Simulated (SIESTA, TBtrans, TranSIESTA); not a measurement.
**Green-function transport: W chain with one bond drawn out by 0.9 Å**

Aim: the current through W chain with one bond drawn out by 0.9 Å as the bias grows, with the potential solved under bias. The current runs along the third cell vector; the first and last atoms are layers of the leads.

Method: PBE, numerical atomic orbitals (DZP), PseudoDojo norm-conserving files converted to PSML; Green functions with half-infinite leads, in the first sound run; inputs show where later runs differ, in SIESTA 5.4.2, TranSIESTA 5.4.2 and TBtrans 5.4.2.

**1. Starting point**

The cell holds 12 atoms: 12 W. Its edges and angles: a = 9.000 Å, b = 9.000 Å, c = 27.900 Å, α = 90.0°, β = 90.0°, γ = 90.0°. Regions: left electrode layer, 4 atoms (4 W); scattering region, 4 atoms (4 W); right electrode layer, 4 atoms (4 W). Vacuum lies along a and b. The structure's axis is c.

Structure file:

```cif
data_structure
_symmetry_space_group_name_H-M 'P 1'
_symmetry_Int_Tables_number 1
_cell_length_a 9.0000
_cell_length_b 9.0000
_cell_length_c 27.9000
_cell_angle_alpha 90.000
_cell_angle_beta 90.000
_cell_angle_gamma 90.000
_cell_volume 2259.90
loop_
_atom_site_label
_atom_site_type_symbol
_atom_site_fract_x
_atom_site_fract_y
_atom_site_fract_z
_atom_site_occupancy
W1 W 0.50000 0.50000 0.04032 1
W2 W 0.50000 0.50000 0.12097 1
W3 W 0.50000 0.50000 0.20161 1
W4 W 0.50000 0.50000 0.28226 1
W5 W 0.50000 0.50000 0.36290 1
W6 W 0.50000 0.50000 0.44355 1
W7 W 0.50000 0.50000 0.55645 1
W8 W 0.50000 0.50000 0.63710 1
W9 W 0.50000 0.50000 0.71774 1
W10 W 0.50000 0.50000 0.79839 1
W11 W 0.50000 0.50000 0.87903 1
W12 W 0.50000 0.50000 0.95968 1
```

**2. The electrode**

The half-infinite leads enter through self-energies, which come from the Hamiltonian of one bulk principal layer. This run also gives the lead's Fermi level, to which the junction is matched.

File ELEC.fdf:

```
SystemLabel ELEC
NumberOfAtoms 4
NumberOfSpecies 1
%block ChemicalSpeciesLabel
  1 74 W
%endblock ChemicalSpeciesLabel
LatticeConstant 1.0 Ang
%block LatticeVectors
  9.000000 0.000000 0.000000
  0.000000 9.000000 0.000000
  0.000000 0.000000 9.000000
%endblock LatticeVectors
AtomicCoordinatesFormat Ang
%block AtomicCoordinatesAndAtomicSpecies
  4.500000 4.500000 1.125000 1
  4.500000 4.500000 3.375000 1
  4.500000 4.500000 5.625000 1
  4.500000 4.500000 7.875000 1
%endblock AtomicCoordinatesAndAtomicSpecies
XC.Functional GGA
XC.Authors PBE
PAO.BasisSize DZP
PAO.EnergyShift 0.01 Ry
PAO.SplitNorm 0.15
Mesh.Cutoff 300 Ry
ElectronicTemperature 300 K
Spin non-polarized
MaxSCFIterations 200
SCF.MustConverge true
SCF.DM.Tolerance 0.0001
SCF.H.Tolerance 0.001 eV
SCF.Mixer.Method Pulay
SCF.Mixer.Weight 0.1
SCF.Mixer.History 10
WriteMullikenPop 1
%block kgrid.MonkhorstPack
  1 0 0 0.0
  0 1 0 0.0
  0 0 34 0.0
%endblock kgrid.MonkhorstPack
Diag.ParallelOverK true
TS.HS.Save true
```

Started as:

```bash
OMP_NUM_THREADS=1 mpirun -n 2 siesta ELEC.fdf > main.lead.out
```

Log:

```text
[set-up: chosen lines alone; mixer, timer, moment and ruler lines and repeats of a warning are left out throughout]
                           *  WELCOME TO SIESTA  *
reinit: Reading from file ELEC.fdf
reinit: System Label: ELEC
Semicore shell(s) with  8 electrons included in the valence for W
%block PAO.Basis                 # Define Basis set
# WARNING: This information might be incomplete!
W                     5                    # Species label, number of l-shells
 n=5   0   1                         # n, l, Nzeta
   2.777
   1.000
 n=6   0   2                         # n, l, Nzeta
   6.681      4.937
   1.000      1.000
 n=5   1   1                         # n, l, Nzeta
   3.293
   1.000
 n=6   1   1                         # n, l, Nzeta
   6.681
   1.000
 n=5   2   2                         # n, l, Nzeta
   5.647      3.913
   1.000      1.000
%endblock PAO.Basis
siesta: System type = chain
initatomlists: Number of atoms, orbitals, and projectors:      4    76   128
redata: Spin configuration                          = none
redata: Mesh Cutoff                                 =   300.0000 Ry
redata: Max. number of SCF Iter                     =      200
Total number of electrons:    56.000000
siesta: k-grid: Number of k-points = 18
Attempting to read DM from file... Failed...
InitMesh: MESH = 96 x 96 x 96 = 884736
InitMesh: Mesh cutoff (required, used) =   300.000   314.456 Ry
[...]
iscf     Eharris(eV)        E_KS(eV)     FreeEng(eV)     dDmax    Ef(eV) dHmax(eV)
   scf:    1    -8209.927075    -8224.847320    -8224.864049  0.814518 -2.244146  6.048104
   scf:    2    -8226.140673    -8225.514657    -8225.531891  0.080755 -2.517754  4.802406
   scf:    3    -8227.275330    -8226.636545    -8226.653366  0.253011 -3.515789  0.431729
   scf:    4    -8226.671569    -8226.661674    -8226.678387  0.027810 -3.662897  0.413907
   scf:    5    -8226.636356    -8226.661963    -8226.678683  0.052211 -3.450536  0.444310
   scf:    6    -8226.672142    -8226.667469    -8226.684285  0.013426 -3.502678  0.280354
   scf:    7    -8226.674538    -8226.672916    -8226.690511  0.013982 -3.547766  0.023780
   scf:    8    -8226.672925    -8226.672923    -8226.690543  0.000497 -3.548261  0.018650
   scf:    9    -8226.672975    -8226.672959    -8226.690570  0.001246 -3.544313  0.002649
mix: Pulay -- inversion failed, > SVD [rank/size] 5 / 8
   scf:   10    -8226.672956    -8226.672957    -8226.690570  0.000041 -3.544430  0.002485
   scf:   11    -8226.672957    -8226.672957    -8226.690570  0.000024 -3.544514  0.001948
   scf:   12    -8226.672957    -8226.672957    -8226.690570  0.000022 -3.544601  0.001452
   scf:   13    -8226.672959    -8226.672958    -8226.690570  0.000024 -3.544522  0.001582
   scf:   14    -8226.672958    -8226.672958    -8226.690571  0.000077 -3.544757  0.000093
SCF Convergence by DM+H criterion
max |DM_out - DM_in|         :     0.0000765145
max |H_out - H_in|      (eV) :     0.0000930669
SCF cycle converged after 14 iterations
[...]
siesta: E_KS(eV) =            -8226.6730
[...]
Max    0.000001    constrained
[...]
siesta: Final energy (eV):
siesta:  Band Struct. =   -1744.201488
siesta:       Kinetic =    2246.857449
siesta:       Hartree =    5839.853978
siesta:         Edftu =       0.000000
siesta:       Eso     =       0.000000
siesta:    Ext. field =       0.000000
siesta:         Exch. =   -1679.893595
siesta:         Corr. =    -115.531910
siesta:     Bulk bias =       0.000000
siesta:   Exch.-corr. =   -1795.425505
siesta:  Ion-electron =  -14440.955966
siesta:       Ion-ion =     -77.002913
siesta:       Ekinion =       0.000000
siesta: D3 dispersion =       0.000000
siesta:         Total =   -8226.672958
siesta:         Fermi =      -3.544757
[...]
WARNING: BASIS_ENTHALPY and BASIS_HARRIS_ENTHALPY files are deprecated. They will be removed in future releases.
[...]
Mulliken Atomic Populations:
Atom #   charge [q] valence [e]  Species
     1    -0.000000   14.000000  W
     2    -0.000000   14.000000  W
     3     0.000000   14.000000  W
     4     0.000000   14.000000  W
--------------------
 Total    -0.000000
[...]
Job completed
Job completed
```

Elapsed: 11 s, on 2 MPI ranks of Intel Xeon Platinum 8559C (Emerald Rapids), shared host; peak memory 0.46 GiB.

This step gave:

| Quantity | Value |
| --- | --- |
| free energy | -8226.6906 eV |
| Fermi energy | -3.545 eV |
| orbitals | 76 |
| largest coupling past the next principal layer | 0 eV |

SIESTA lists orbital radii in bohr. The longest on the lead's atoms, 6.68 bohr, is 3.54 Å, so two such orbitals overlap up to 7.07 Å; the nearest atoms of layers two apart are 11.25 Å apart. The projectors of the pseudopotentials let the Hamiltonian reach a little farther than the overlap.

A principal layer may touch only the next one. The stored Hamiltonian has no element past the next layer.

**3. The junction at zero bias**

This step: PBE, numerical atomic orbitals (DZP), PseudoDojo norm-conserving files converted to PSML; open system by non-equilibrium Green functions (TranSIESTA 5.4.2).

The scattering region is made self-consistent with the leads attached; the density comes from a contour in the complex plane, and the charge is free to flow in or out.

File DEV.fdf:

```
SystemLabel DEV
NumberOfAtoms 12
NumberOfSpecies 1
%block ChemicalSpeciesLabel
  1 74 W
%endblock ChemicalSpeciesLabel
LatticeConstant 1.0 Ang
%block LatticeVectors
  9.000000 0.000000 0.000000
  0.000000 9.000000 0.000000
  0.000000 0.000000 27.900000
%endblock LatticeVectors
AtomicCoordinatesFormat Ang
%block AtomicCoordinatesAndAtomicSpecies
  4.500000 4.500000 1.125000 1
  4.500000 4.500000 3.375000 1
  4.500000 4.500000 5.625000 1
  4.500000 4.500000 7.875000 1
  4.500000 4.500000 10.125000 1
  4.500000 4.500000 12.375000 1
  4.500000 4.500000 15.525000 1
  4.500000 4.500000 17.775000 1
  4.500000 4.500000 20.025000 1
  4.500000 4.500000 22.275000 1
  4.500000 4.500000 24.525000 1
  4.500000 4.500000 26.775000 1
%endblock AtomicCoordinatesAndAtomicSpecies
XC.Functional GGA
XC.Authors PBE
PAO.BasisSize DZP
PAO.EnergyShift 0.01 Ry
PAO.SplitNorm 0.15
Mesh.Cutoff 300 Ry
ElectronicTemperature 300 K
Spin non-polarized
MaxSCFIterations 200
SCF.MustConverge true
SCF.DM.Tolerance 0.002
SCF.H.Tolerance 0.03 eV
TS.SCF.DM.Tolerance 0.0001
TS.SCF.H.Tolerance 2.205e-04 Ry
SCF.Mixer.Method Pulay
SCF.Mixer.Weight 0.1
SCF.Mixer.History 10
WriteMullikenPop 1
%block kgrid.MonkhorstPack
  1 0 0 0.0
  0 1 0 0.0
  0 0 6 0.0
%endblock kgrid.MonkhorstPack
%block TS.Elecs
  Left
  Right
%endblock TS.Elecs
%block TS.Elec.Left
  HS ELEC.TSHS
  chemical-potential Left
  semi-inf-direction -A3
  electrode-position 1
  bulk true
  Eta 0.0001 eV
  Out-of-core true
  tbt.Out-of-core false
%endblock TS.Elec.Left
%block TS.Elec.Right
  HS ELEC.TSHS
  chemical-potential Right
  semi-inf-direction +A3
  electrode-position end -1
  bulk true
  Eta 0.0001 eV
  Out-of-core true
  tbt.Out-of-core false
%endblock TS.Elec.Right
%block TS.ChemPots
  Left
  Right
%endblock TS.ChemPots
%block TS.ChemPot.Left
  mu V/2
  contour.eq
    begin
      C-Left
      T-Left
    end
%endblock TS.ChemPot.Left
%block TS.Contour.C-Left
  part circle
  from -100.0 eV + V/2 to -10 kT + V/2
  points 40
  method g-legendre
%endblock TS.Contour.C-Left
%block TS.Contour.T-Left
  part tail
  from prev to inf
  points 10
  method g-fermi
%endblock TS.Contour.T-Left
%block TS.ChemPot.Right
  mu -V/2
  contour.eq
    begin
      C-Right
      T-Right
    end
%endblock TS.ChemPot.Right
%block TS.Contour.C-Right
  part circle
  from -100.0 eV - V/2 to -10 kT - V/2
  points 40
  method g-legendre
%endblock TS.Contour.C-Right
%block TS.Contour.T-Right
  part tail
  from prev to inf
  points 10
  method g-fermi
%endblock TS.Contour.T-Right
TS.Elecs.Neglect.Principal true
TS.Contours.Eq.Pole 2.5 eV
%block TS.Contours.nEq
  neq
%endblock TS.Contours.nEq
%block TS.Contour.nEq.neq
  part line
  from -|V|/2 - 5 kT to |V|/2 + 5 kT
  delta 0.02 eV
  method mid-rule
%endblock TS.Contour.nEq.neq
SaveElectrostaticPotential true
DM.UseSaveDM true
SolutionMethod transiesta
TS.Voltage 0 eV
TS.SCF.dQ.Converge false
TS.Contours.nEq.Eta 0.005 eV
```

Started as:

```bash
OMP_NUM_THREADS=1 mpirun -n 2 siesta DEV.fdf > main.scf0.out
```

Log:

```text
[set-up: chosen lines alone; mixer, timer, moment and ruler lines and repeats of a warning are left out throughout]
                           *  WELCOME TO SIESTA  *
reinit: Reading from file DEV.fdf
reinit: System Label: DEV
Semicore shell(s) with  8 electrons included in the valence for W
# WARNING: This information might be incomplete!
siesta: System type = chain
initatomlists: Number of atoms, orbitals, and projectors:     12   228   384
redata: Spin configuration                          = none
redata: Mesh Cutoff                                 =   300.0000 Ry
redata: Max. number of SCF Iter                     =      200
Total number of electrons:   168.000000
siesta: k-grid: Number of k-points = 4
ts: Voltage                                         =    0.0000 Volts
ts: Electronic temperature                          =  300.000000 K
ts: Solution method                                 =    BTD
ts:           >> Electrodes <<
ts: >> Left
ts:   Semi-infinite direction for electrode         = negative wrt. E3
ts:   Chemical shift                                =    0.000000 eV
ts:   Electronic temperature                        =  300.000000 K
ts:   Bulk H, S in electrode region                 =    T
ts: >> Right
ts:   Semi-infinite direction for electrode         = positive wrt. E3
ts:   Chemical shift                                =    0.000000 eV
ts:   Electronic temperature                        =  300.000000 K
ts:   Bulk H, S in electrode region                 =    T
ts:            >> Residual contour <<
ts:    Number of poles                              =   16
ts:          >> Equilibrium contour <<
 Left principal cell is perfect!
 Right principal cell is perfect!
Attempting to read DM, EDM from TSDE file... Failed...
Attempting to read DM from file... Failed...
transiesta: Initialization run using siesta
InitMesh: MESH = 96 x 96 x 300 = 2764800
InitMesh: Mesh cutoff (required, used) =   300.000   314.456 Ry
[...]
iscf     Eharris(eV)        E_KS(eV)     FreeEng(eV)     dDmax    Ef(eV) dHmax(eV)
   scf:    1   -24589.660380   -24657.931490   -24657.957228  1.043003 -2.130752 27.217132
   scf:    2   -23802.120609   -24418.323292   -24418.354762  1.699829 -2.896557 88.130530
   scf:    3   -24580.257207   -24665.228404   -24665.297095  1.277106 -2.397964 18.713905
   scf:    4   -24655.029274   -24662.091966   -24662.158573  0.224425 -2.459363 24.848544
   scf:    5   -24673.825892   -24671.484923   -24671.557674  0.180289 -2.806344 12.939188
   scf:    6   -24672.722483   -24676.333451   -24676.426155  0.219670 -3.690718  6.794553
   scf:    7   -24678.584809   -24677.571170   -24677.663173  0.041505 -3.692172  4.874102
   scf:    8   -24664.253104   -24675.273899   -24675.360566  0.232151 -3.788552  8.094600
   scf:    9   -24675.971800   -24675.632188   -24675.717874  0.012267 -3.783066  7.812565
   scf:   10   -24679.883978   -24678.682539   -24678.763466  0.121142 -3.742202  2.053400
   scf:   11   -24678.903020   -24678.830817   -24678.911856  0.020832 -3.752785  1.070707
   scf:   12   -24678.833614   -24678.882402   -24678.963543  0.029811 -3.747214  0.526317
   scf:   13   -24678.885238   -24678.890461   -24678.971956  0.010552 -3.738600  0.125681
   scf:   14   -24678.889638   -24678.890795   -24678.972312  0.003187 -3.741196  0.082094
   scf:   15   -24678.888816   -24678.889963   -24678.971525  0.001363 -3.742235  0.162132
   scf:   16   -24678.890970   -24678.890949   -24678.972573  0.002738 -3.740007  0.010460
   scf:   17   -24678.890436   -24678.890699   -24678.972601  0.001412 -3.739055  0.003238
SCF Convergence by DM+H criterion
max |DM_out - DM_in|         :     0.0014121365
max |H_out - H_in|      (eV) :     0.0032376913
SCF cycle converged after 17 iterations
[...]
*  WELCOME TO TRANSIESTA  *
[...]
transiesta: Charge distribution, target =    168.00000
Total charge                  [Q]  :    168.00000
Device                        [D]  :     54.59102
Left                          [E1] :    54.56965
Left                 / device [C1] :     1.39366
Right                         [E2] :    54.56963
Right                / device [C2] :     1.39366
Other                         [O]  :      1.48239
Excess charge                [dQ]  : -1.42109E-13
ts-q:         D        E1        C1        E2        C2         dQ
ts-q:    54.632    54.570     1.389    54.570     1.389  0.318E-01
[...]
iscf     Eharris(eV)        E_KS(eV)     FreeEng(eV)     dDmax    Ef(eV) dHmax(eV)
ts-scf:    1   -31888.569327   -31887.881577   -31887.881577  0.066715 -3.739055  0.473486
ts-q:    54.829    54.570     1.374    54.570     1.374  0.199E+00
ts-scf:    2   -31885.349430   -31886.820869   -31886.820869  0.070482 -3.739055  2.732646
ts-q:    54.612    54.570     1.372    54.570     1.372 -0.223E-01
ts-scf:    3   -31885.066842   -31886.044292   -31886.044292  0.041237 -3.739055  0.430000
ts-q:    54.630    54.570     1.380    54.570     1.379  0.111E-01
ts-scf:    4   -31887.917038   -31886.989520   -31886.989520  0.014572 -3.739055  0.036400
ts-q:    54.629    54.570     1.378    54.570     1.379  0.846E-02
ts-scf:    5   -31887.054851   -31887.022671   -31887.022671  0.003885 -3.739055  0.062109
ts-q:    54.629    54.570     1.379    54.570     1.378  0.782E-02
ts-scf:    6   -31887.108179   -31887.065606   -31887.065606  0.002224 -3.739055  0.035190
ts-q:    54.627    54.570     1.379    54.570     1.379  0.739E-02
ts-scf:    7   -31887.745690   -31887.405756   -31887.405756  0.003951 -3.739055  0.015283
ts-q:    54.627    54.570     1.379    54.570     1.379  0.717E-02
ts-scf:    8   -31887.399582   -31887.402694   -31887.402694  0.000326 -3.739055  0.012897
ts-q:    54.626    54.570     1.379    54.570     1.379  0.549E-02
ts-scf:    9   -31887.321186   -31887.362129   -31887.362129  0.000682 -3.739055  0.006335
ts-q:    54.626    54.570     1.380    54.570     1.380  0.742E-02
ts-scf:   10   -31887.544600   -31887.453185   -31887.453185  0.000900 -3.739055  0.015983
ts-q:    54.626    54.570     1.379    54.570     1.379  0.551E-02
ts-scf:   11   -31887.290890   -31887.372267   -31887.372267  0.000831 -3.739055  0.004374
ts-q:    54.626    54.570     1.379    54.570     1.379  0.635E-02
ts-scf:   12   -31887.411342   -31887.391714   -31887.391714  0.000258 -3.739055  0.001505
ts-q:    54.626    54.570     1.379    54.570     1.379  0.616E-02
ts-scf:   13   -31887.387434   -31887.389595   -31887.389595  0.000040 -3.739055  0.000268
SCF Convergence by DM+H criterion
max |DM_out - DM_in|         :     0.0000398977
max |H_out - H_in|      (eV) :     0.0002678029
     Q(TS) - Q(dev)          :     0.0061645344
SCF cycle converged after 13 iterations
[...]
siesta: E_KS(eV) =           -24679.1053
[...]
Max    4.117199    constrained
[...]
Max    4.117199    constrained
[...]
transiesta: Charge distribution, target =    168.00000
Total charge                  [Q]  :    168.00616
Device                        [D]  :     54.62597
Left                          [E1] :    54.56965
Left                 / device [C1] :     1.37926
Right                         [E2] :    54.56963
Right                / device [C2] :     1.37926
Other                         [O]  :      1.48239
Excess charge                [dQ]  :  6.16453E-03
[...]
siesta: Final energy (eV):
siesta:  Band Struct. =   -5258.010007
siesta:       Kinetic =    6727.148338
siesta:       Hartree =   17241.040219
siesta:         Edftu =       0.000000
siesta:       Eso     =       0.000000
siesta:    Ext. field =       0.000000
siesta:         Exch. =   -5035.255007
siesta:         Corr. =    -345.833992
siesta:     Bulk bias =       0.000000
siesta:   Exch.-corr. =   -5381.088998
siesta:  Ion-electron =  -42784.518812
siesta:       Ion-ion =    -481.686079
siesta:       Ekinion =       0.000000
siesta: D3 dispersion =       0.000000
siesta:         Total =  -24679.105332
ts:         E-dN  =       0.000000
ts:     Band Stru =   -1768.826194
ts:       Kinetic =    2246.665488
ts:      Ion-elec =  -45512.320225
ts:         Total =  -31887.389595
siesta:         Fermi =      -3.739055
siesta: Atomic forces (eV/Ang):
siesta:      1    0.000000    0.000000   -1.170978
siesta:      2   -0.000000    0.000000    0.831977
siesta:      3    0.000000    0.000000   -0.114482
siesta:      4   -0.000000    0.000000   -0.946951
siesta:      5    0.000000    0.000000    4.117199
siesta:      6    0.000000    0.000000   -1.185455
siesta:      7   -0.000000   -0.000000    1.185465
siesta:      8   -0.000000    0.000000   -4.117171
siesta:      9    0.000000    0.000000    0.947026
siesta:     10   -0.000000    0.000000    0.114533
siesta:     11   -0.000000    0.000000   -0.832025
siesta:     12   -0.000000   -0.000000    1.170861
siesta: ----------------------------------------
siesta:    Tot   -0.000000    0.000000    0.000000
[...]
WARNING: BASIS_ENTHALPY and BASIS_HARRIS_ENTHALPY files are deprecated. They will be removed in future releases.
[...]
Mulliken Atomic Populations:
Atom #   charge [q] valence [e]  Species
     1    -0.000504   14.000504  W
     2    -0.003414   14.003414  W
     3     0.003466   13.996534  W
     4    -0.000023   14.000023  W
     5    -0.109686   14.109686  W
     6     0.107071   13.892929  W
     7     0.107063   13.892937  W
     8    -0.109683   14.109683  W
     9    -0.000022   14.000022  W
    10     0.003466   13.996534  W
    11    -0.003394   14.003394  W
    12    -0.000505   14.000505  W
--------------------
 Total    -0.006165
[...]
dhscf: Vacuum level (max, mean) =   -0.058723   -0.119023 eV
[...]
Job completed
Job completed
```

It took 61 s on 2 MPI ranks; peak memory 0.77 GiB.

This step gave:

```
orbitals                         : 228
excess charge of the open region : 0.00616 e
```

The open region is not held to a fixed charge; it ends 0.0062 electron over neutrality, which is small. The largest force on an atom between the electrode layers and over 3 Å from them is 1.2 eV/Å, so this geometry lies well off its minimum at this level.

[end of part 1 of 5]

[Logs are printed without paths, hosts, clocks, repeated set-up lines and the standing remarks that a program may print on its own settings, such as how far it seeks lower states.]

[Hosts, paths, dates, database ids (printed as entryN), source tags and the programs' standing remarks are cut or masked in the printed files.]

[The hand estimate by Mott's formula is printed only where it lies within 25 % of the full integral.]
